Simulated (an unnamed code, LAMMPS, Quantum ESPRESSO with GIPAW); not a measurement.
# P8Al4Ca3O29: which units give the 27Al lines?

The model is an aluminophosphate glass of 44 atoms, P8Al4Ca3O29, relaxed by DFT. Its 27Al parameters were calculated by GIPAW (PBE, shifts against aqueous Al3+), field gradients by PAW.

Simulated spectrum: 27Al fast MAS, 9.4 T (104.4 MHz), central transition to second order, lines broadened by 4 ppm; rigid lattice, with dipolar and J couplings and satellite transitions left out.

δ (ppm), intensity and a bar:
```
       86       0.00 
       76       0.00 
       67       0.00 
       57       0.06 ##
       47       0.16 #####
       37       0.18 #####
       27       0.21 ######
       17       0.25 ########
        7       0.54 ################
       -2       0.81 ########################
      -12       0.87 ##########################
      -17       1.00 ##############################
      -22       0.99 ##############################
      -32       0.56 #################
      -42       0.37 ###########
      -52       0.25 #######
      -61       0.15 ####
      -71       0.13 ####
      -81       0.12 ####
      -91       0.12 ####
     -101       0.12 ####
     -111       0.11 ###
     -120       0.15 ####
     -130       0.08 ###
     -140       0.07 ##
     -150       0.01 
     -160       0.01 
     -170       0.01 
     -180       0.01 
     -189       0.01 
     -199       0.01 
     -209       0.01 
     -219       0.01 
     -229       0.01 
     -239       0.00 
     -248       0.00 
     -257       0.00
```

Well-separated maxima, weaker and overlapping ones left out (ppm: height): -17: 1.00.

| line | δ_iso (ppm) | span on the shift scale (ppm) | \|C_Q\| (MHz) | η_Q |
| --- | --- | --- | --- | --- |
| 1 | 59.0 | 91.1 | 10.50 | 0.88 |
| 2 | 50.5 | 75.6 | 8.46 | 0.90 |
| 3 | 34.7 | 30.2 | 13.82 | 0.19 |
| 4 | 9.5 | 76.3 | 6.42 | 0.76 |

Which structural unit stands behind each line?

In the model: Al[4]: lines 1, 2, 3; Al[5]: line 4. The classes stand apart in shift or in quadrupolar coupling.

| atom | surroundings | further | mean bond (Å) | bridge angle (°) | δ_iso (ppm) |
| --- | --- | --- | --- | --- | --- |
| Al11 | Al[4] | next 1 Al, 3 P | 1.748 | 137 | 59.0 |
| Al9 | Al[4] | next 1 Al, 3 P | 1.765 | 141 | 50.5 |
| Al10 | Al[4] | next 4 P | 1.772 | 144 | 34.7 |
| Al12 | Al[5] | next 5 P | 1.893 | 140 | 9.5 |

Higher coordination shields Al: the mean shift drops by 39 ppm for each further neighbour, judged on single atoms in some classes. A cell this small, quenched at 100 K/ps, samples local units but gives no reliable shares of them. Strain and the lack of motion tend to raise the couplings of tetrahedral and modifier sites above measured ones. In tests on four oxide crystals this set-up gave field gradients 4 to 9 % above those of a second PAW code at oxygen, and 6 % below at Al in corundum. The response used a single k-point, (¼, ¼, ¼). In tests on three oxide cells of about 25 atoms that left errors of 1 to 3.5 ppm on Si and Al, under 1 ppm on B, Li and H and 5 to 12 ppm on O (r.m.s., against a shifted 2×2×2 mesh); other nuclei were not tested. Spans missed by up to 10 ppm on Si and Al and by tens of ppm on O, so none are given for anions. The reference line of 27Al has a scatter of 4.0 ppm.

Measured cost of this study's runs, whether or not they are used above (PBE, Ca3Al4P8O29, 44 atoms), on shared hosts:

| program | run | k-mesh | cutoff | hardware | wall time |
| --- | --- | --- | --- | --- | --- |
| unnamed code | SCF and fields at the nuclei | 2×2×2 | 420 eV | 8 threads of Intel Xeon at 2.60GHz (Ice Lake) | 11 s |

Each time is that of one step. Some steps read the files of earlier runs, which need not all be listed here.

[Logs are printed without paths, hosts, clocks, repeated set-up lines and the standing remarks that a program may print on its own settings, such as how far it seeks lower states.]

[Hosts, paths, dates, database ids (printed as entryN), source tags and the programs' standing remarks are cut or masked in the printed files.]

[Where a shifted k mesh is named, it is that of the shielding runs; field gradients and relaxations by the unnamed code can have run on the unshifted mesh.]

[This study's Quantum ESPRESSO runs used a patched development version (8.0dev).]
